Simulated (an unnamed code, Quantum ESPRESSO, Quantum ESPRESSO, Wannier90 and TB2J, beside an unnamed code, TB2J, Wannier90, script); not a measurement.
# free-standing triangular Rh monolayer, spacing 2.603 A: exchange couplings from Wannier functions

How far can couplings from a Wannier model of free-standing triangular Rh monolayer, spacing 2.603 A be trusted?

Method: PBE, plane waves, collinear spins, in Quantum ESPRESSO, Wannier90 and TB2J, beside the unnamed code.

This account leaves out most program logs.

In doubt: couplings from runs with rigid moments are approximate, which would bear on exchange couplings and what follows from them.

### Step 1. The structure

The cell holds 1 atom: 1 Rh. Cell: a = 2.603 Å, b = 2.603 Å, c = 14.000 Å, α = 90.0°, β = 90.0°, γ = 120.0°. model lattice. Vacuum lies along c.

Coordinates:

```cif
data_structure
_symmetry_space_group_name_H-M 'P 1'
_symmetry_Int_Tables_number 1
_cell_length_a 2.6030
_cell_length_b 2.6030
_cell_length_c 14.0000
_cell_angle_alpha 90.000
_cell_angle_beta 90.000
_cell_angle_gamma 120.000
_cell_volume 82.15
loop_
_atom_site_label
_atom_site_type_symbol
_atom_site_fract_x
_atom_site_fract_y
_atom_site_fract_z
_atom_site_occupancy
Rh1 Rh 0.00000 0.00000 0.50000 1
```

 

### Step 2. Self-consistent run

Isotropic couplings come from the two spin channels of a collinear state, so this run has no spin–orbit coupling. It also sets the energy scale for the windows.

Starting order: parallel moments.

scf.in reads:

```
&control
  calculation = 'scf', prefix = 'w', outdir = './tmp', pseudo_dir = './pseudo'
/
&system
  ibrav = 0, nat = 1, ntyp = 1
  ecutwfc = 75
  occupations = 'smearing', smearing = 'fd', degauss = 0.003675
  nbnd = 16
  nspin = 2
  starting_magnetization(1) = 0.088
/
&electrons
  conv_thr = 1e-09, mixing_beta = 0.4, mixing_mode = 'plain', electron_maxstep = 100
/
CELL_PARAMETERS angstrom
 2.60300000 0.00000000 0.00000000
 -1.30150000 2.25426400 0.00000000
 0.00000000 0.00000000 14.00000000
ATOMIC_SPECIES
 Rh 1.0 Rh.upf
ATOMIC_POSITIONS crystal
 Rh 0.00000000 0.00000000 0.50000000
K_POINTS automatic
 9 9 1 0 0 0
```

Launch:

```bash
$ OMP_NUM_THREADS=1 mpirun -n 2 pw.x -nk 2 -in scf.in > scf.out
```

Read from the output:

- Fermi energy: -0.8114 eV
- magnetization: 1.02 μB
- absolute magnetization: 1.04 μB

Spin moment in the sphere by atom:

```
atom  spin moment in the sphere (μB)
 Rh1                           0.929
```

The run ends ferromagnetic, in the typed pattern.

### Step 3. Non-self-consistent run

This interface needs every point of a uniform mesh, without symmetry, and many empty states for the outer window.

nscf.in reads:

```
&control
  calculation = 'nscf', prefix = 'w', outdir = './tmp', pseudo_dir = './pseudo', verbosity = 'low'
/
&system
  ibrav = 0, nat = 1, ntyp = 1
  ecutwfc = 75
  occupations = 'smearing', smearing = 'fd', degauss = 0.003675
  nbnd = 45
  nspin = 2
  starting_magnetization(1) = 0.088
  nosym = .true., noinv = .true.
/
&electrons
  conv_thr = 1e-09, mixing_beta = 0.4, mixing_mode = 'plain', electron_maxstep = 100, diago_full_acc = .true.
/
CELL_PARAMETERS angstrom
 2.60300000 0.00000000 0.00000000
 -1.30150000 2.25426400 0.00000000
 0.00000000 0.00000000 14.00000000
ATOMIC_SPECIES
 Rh 1.0 Rh.upf
ATOMIC_POSITIONS crystal
 Rh 0.00000000 0.00000000 0.50000000
K_POINTS crystal
36
 0.0000000000 0.0000000000 0.0000000000 0.02777778
 0.0000000000 0.1666666667 0.0000000000 0.02777778
 0.0000000000 0.3333333333 0.0000000000 0.02777778
 ... (the rest of the uniform mesh)
```

Launch:

```bash
$ OMP_NUM_THREADS=1 mpirun -n 2 pw.x -nk 2 -in nscf.in > nscf.out
```

### Step 4. The interface to Wannier90, spin up

Overlaps and projections are written for Wannier90; the same call with spin_component = 'down' serves the other channel.

pw2wan.in reads:

```
&inputpp
  outdir = './tmp', prefix = 'w', seedname = 'w_up'
  write_mmn = .true., write_amn = .true., spin_component = 'up'
/
```

Launch:

```bash
$ OMP_NUM_THREADS=1 mpirun -n 2 pw2wannier90.x -in pw2wan.in > pw2wannier90_up.out
```

### Step 5. Subspace and localisation, spin up

Wannier90 first disentangles the subspace, then fixes the gauge.

w_up.win reads:

```
num_wann = 9
num_bands = 41
exclude_bands = 1-4
dis_win_max = 32.15
dis_froz_max = 2.19
dis_num_iter = 200
dis_conv_tol = 1e-7
dis_mix_ratio = 0.8
num_iter = 100
conv_tol = 1e-6
conv_window = 4
num_print_cycles = 50
guiding_centres = true
write_hr = true
write_xyz = true
begin projections
f=0.000000,0.000000,0.500000:s;p;d
end projections
begin unit_cell_cart
ang
 2.60300000 0.00000000 0.00000000
 -1.30150000 2.25426400 0.00000000
 0.00000000 0.00000000 14.00000000
end unit_cell_cart
begin atoms_frac
Rh 0.00000000 0.00000000 0.50000000
end atoms_frac
mp_grid = 6 6 1
begin kpoints
 0.0000000000 0.0000000000 0.0000000000
 0.0000000000 0.1666666667 0.0000000000
 0.0000000000 0.3333333333 0.0000000000
 ... (the rest of the uniform mesh)
end kpoints
```

Launch:

```bash
$ OMP_NUM_THREADS=1 mpirun -n 2 wannier90.x w_up > wannier90_up.out
```

Numbers from this step:

```yaml
gauge_invariant_spread: 7.831 Å²
diagonal_spread: 0.01730 Å²
off_diagonal_spread: 2.425 Å²
total_spread: 10.27 Å²
```

Interpolated by postw90 (geninterp) along a path through the zone, the model misses the run's bands near the Fermi energy by 23 meV r.m.s. (103 meV at most).

### Step 6. Subspace and localisation, spin down

w_dn.win is the same file as w_up.win; the overlaps are those of the other spin channel.

Launch:

```bash
$ OMP_NUM_THREADS=1 mpirun -n 2 wannier90.x w_dn > wannier90_dn.out
```

This step gave:

```yaml
gauge_invariant_spread: 7.980 Å²
diagonal_spread: 0.01833 Å²
off_diagonal_spread: 2.486 Å²
total_spread: 10.48 Å²
```

Interpolated by postw90 (geninterp) along a path through the zone, the model misses the run's bands near the Fermi energy by 26 meV r.m.s. (127 meV at most).

### Step 7. Couplings by TB2J, mesh 11×11×1

TB2J builds Green's functions from the two spin models and rotates the on-site exchange splitting of each magnetic atom.

Launch:

```bash
$ OMP_NUM_THREADS=1 wann2J.py --posfile POSCAR --efermi -0.8114 --kmesh 11 11 1 --elements Rh --prefix_up w_up --prefix_down w_dn --emin -6.9 --nz 60 --rcut 8 --np 1 --output_path TB2J_results > tb2j.out
```

exchange.out, its first lines:

```text
==========================================================================================
Information:
Exchange parameters generated by TB2J 0.9.22
 Input from collinear Wannier90 data.
 Tight binding data from ./.
 Prefix of wannier function files:w_up and w_dn.
Warning: Please check if the noise level of Wannier function Hamiltonian to make sure it is much smaller than the exchange values.

Wannier90 WS interpolation: global ndegen Wigner-Seitz weights (scheme 1).

==========================================================================================
Cell (Angstrom):
2.60300000  0.00000000  0.00000000
-1.30150000  2.25426400  0.00000000
0.00000000  0.00000000  14.00000000

==========================================================================================
Atoms:
(Note: charge and magmoms only count the wannier functions.)
Atom number        x             y             z       w_charge  w_magmom
Rh1             0.00000000    0.00000000    7.00000000    9.2069    0.9731
Total                                                     9.2069    0.9731

==========================================================================================
Orbitals used in decomposition:
The name of the orbitals for the decomposition:
Rh1 : ['orb_1', 'orb_2', 'orb_3', 'orb_4', 'orb_5', 'orb_6', 'orb_7', 'orb_8', 'orb_9']

==========================================================================================
Exchange:
    i      j          R        J_iso(meV)          vector          distance(A)
----------------------------------------------------------------------------------------
   Rh1   Rh1   ( -1,  -1,   0)  7.7478   (-1.302, -2.254,  0.000)  2.603
J_iso:  7.7478
Combined J tensor (meV) [J = Jiso*I + DMI_antisymmetric + Jani_symmetric]:
[[7.748 0.    0.   ]
 [0.    7.748 0.   ]
 [0.    0.    7.748]]
----------------------------------------------------------------------------------------
   Rh1   Rh1   (  0,  -1,   0)  6.8714   ( 1.302, -2.254,  0.000)  2.603
J_iso:  6.8714
Combined J tensor (meV) [J = Jiso*I + DMI_antisymmetric + Jani_symmetric]:
[[6.871 0.    0.   ]
 [0.    6.871 0.   ]
 [0.    0.    6.871]]
----------------------------------------------------------------------------------------
   Rh1   Rh1   (  0,   1,   0)  6.8714   (-1.302,  2.254,  0.000)  2.603
J_iso:  6.8714
Combined J tensor (meV) [J = Jiso*I + DMI_antisymmetric + Jani_symmetric]:
[[6.871 0.    0.   ]
 [0.    6.871 0.   ]
 [0.    0.    6.871]]
----------------------------------------------------------------------------------------
   Rh1   Rh1   (  1,   1,   0)  7.7478   ( 1.302,  2.254,  0.000)  2.603
J_iso:  7.7478
Combined J tensor (meV) [J = Jiso*I + DMI_antisymmetric + Jani_symmetric]:
[[7.748 0.    0.   ]
 [0.    7.748 0.   ]
 [0.    0.    7.748]]
----------------------------------------------------------------------------------------
```

### Step 8. The force theorem without a model

The same theorem can be summed over the plane-wave states with the whole exchange field, which needs no model and serves as the reference.

input.yaml reads:

```yaml
crystal:
  lattice:
    - [2.603, 0.0, 0.0]
    - [-1.3015, 2.254264, 0.0]
    - [0.0, 0.0, 14.0]
  atoms:
    - { symbol: Rh, position: [0.0, 0.0, 0.5], spin: 1.0 }
magnetization:
  spin_polarized: true
kpoints:
  mp_grid: { grid: [9, 9, 1] }
scf:
  occupations: { method: fermi_dirac, width: 0.1 }
  max_iter: 120
hamiltonian:
  xc: pbe
output:
  eigenstates:
    nscf_kmesh: { grid: [11, 11, 1] }
    top_band: c25
    exchange_couplings: { magnetic: [{ species: Rh }], moments: rigid }
```

Launch:

```bash
$ dft run input.yaml --threads 2 --pin off --max-ram 5120MiB --backend cpu --events-out ev --progress --plain --runs-dir out
```

Run time: 5.8 s. Hardware: 2 threads; peak memory 0.34 GiB.

Both sets by shell (meV; means, or a range where the pairs of a shell differ clearly):

```
 pair  distance (Å)  pairs               TB2J  without a model
Rh-Rh         2.603      6       4.88 to 7.75             8.13
Rh-Rh         4.509      6   -0.0968 to 0.143            0.652
Rh-Rh         5.206      6       1.44 to 2.24            0.983
Rh-Rh         6.887     12  -0.213 to -0.0939           -0.268
```

### Step 9. What came out

| Quantity | Value |
| --- | --- |
| J of Rh-Rh at 2.603 Å, TB2J (E = −Σ J e·e, ordered pairs) | 4.88 to 7.75 meV |
| J of Rh-Rh at 2.603 Å, without a model | 8.13 meV |
| r.m.s. difference over the listed pairs | 29 % of the reference |

In words: For the strongest shell of the reference, Rh-Rh at 2.603 Å, TB2J gives 4.88 to 7.75 meV and the sum without a model 8.13 meV; over all listed pairs the two differ by 29 % of the reference (r.m.s.). Bonds that the symmetry of this state makes equal differ in TB2J by up to 37 % of its largest coupling, so the Wannier model or TB2J's handling of it breaks the symmetry, and the couplings can't be used. TB2J takes the on-site part of the exchange splitting and leaves out spin-dependent hoppings, so its couplings hang on the Wannier functions; known faults of TB2J with misplaced Wannier centres can add to a miss. The reference is free of that choice, but its convergence in the mesh wasn't tested. Potentials (norm-conserving and PAW), meshes and smearings (0.05 and 0.1 eV) differ too, and the largest site moments are 0.93 and 0.84 μB. Both rotate rigid moments at a frozen potential, which can miss size and sign. The typed state was kept; it was not shown to be the lowest, and a real sample may order otherwise.

[Logs and program files are shortened in this print: banners, set-up blocks, solver, clock and traceback lines can be left out without a mark of their own.]

[Logs are printed without paths, hosts, clocks, repeated set-up lines and the standing remarks that a program may print on its own settings, such as how far it seeks lower states.]

[Hosts, paths, dates, database ids (printed as entryN), source tags and the programs' standing remarks are cut or masked in the printed files.]

[Where a cell is said to come from a database of computed structures, the database is the Materials Project.]

[Lattice constants of own cells that a recipe calls measured were typed without a cited source.]

[This study's Quantum ESPRESSO runs used version 7.5.]
